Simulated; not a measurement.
Computed results, one entry a study.

```xyz
10
Lattice="3.736 0.000 0.000 -1.868 3.236 0.000 0.000 0.000 34.317" Properties=species:S:1:pos:R:3 subject="Alpha-Al2Se3 ferroelectric layer bilayer (AA) in a perpendicular field" method="plane-wave DFT, PBE-D4, built-in PAW (and 5 further levels or steps)" program="unnamed code" settings_of_one_run="cutoff 420 eV, 12×12×1 k-mesh, smearing width 0.05 eV, 2 layers, stack alpha-Al2Se3 ferroelectric layer bilayer (AA), PAW set soft 2" cost="13 runs, 14 min in all on 4 threads of Intel Xeon Platinum 8375C at 2.90GHz (Ice Lake), shared host (the runs of this entry)" notes="The program’s warnings: xc potential rough in thin density. Semilocal functionals give gaps that are too small, and excitons are not included. The field series itself is without spin-orbit coupling." gap_without_field="0.194 eV" ionisation_energy_upper_face="6.41 eV" electron_affinity_upper_face="6.21 eV" step_between_the_vacuum_levels="3.21 eV" equivalent_conductor_thickness_atoms_held="18.0 Å" equivalent_conductor_thickness_atoms_relaxed="18.0 Å" largest_split_over_2k_that_stays_linear_in_k_at_0_v_a="0.328 eV Å" largest_split_over_2k_that_stays_linear_in_k_at_0p2_v_a="0.294 eV Å"
Se    0.000    0.000    9.000
Al    0.000    2.157   10.140
Se    0.000    2.157   12.453
Al    1.868    1.079   14.017
Se    0.000    0.000   15.252
Se    0.000    0.000   19.061
Al    0.000    2.157   20.201
Se    0.000    2.157   22.515
Al    1.868    1.079   24.080
Se    0.000    0.000   25.317
```

[Logs are printed without paths, hosts, clocks, repeated set-up lines and the standing remarks that a program may print on its own settings, such as how far it seeks lower states.]

[Hosts, paths, dates, database ids (printed as entryN), source tags and the programs' standing remarks are cut or masked in the printed files.]

[Maps of the electrostatic potential energy from the program leave out the sawtooth potential of an applied field or a dipole correction, so their vacuum need not be flat; planar profiles and work functions include it.]
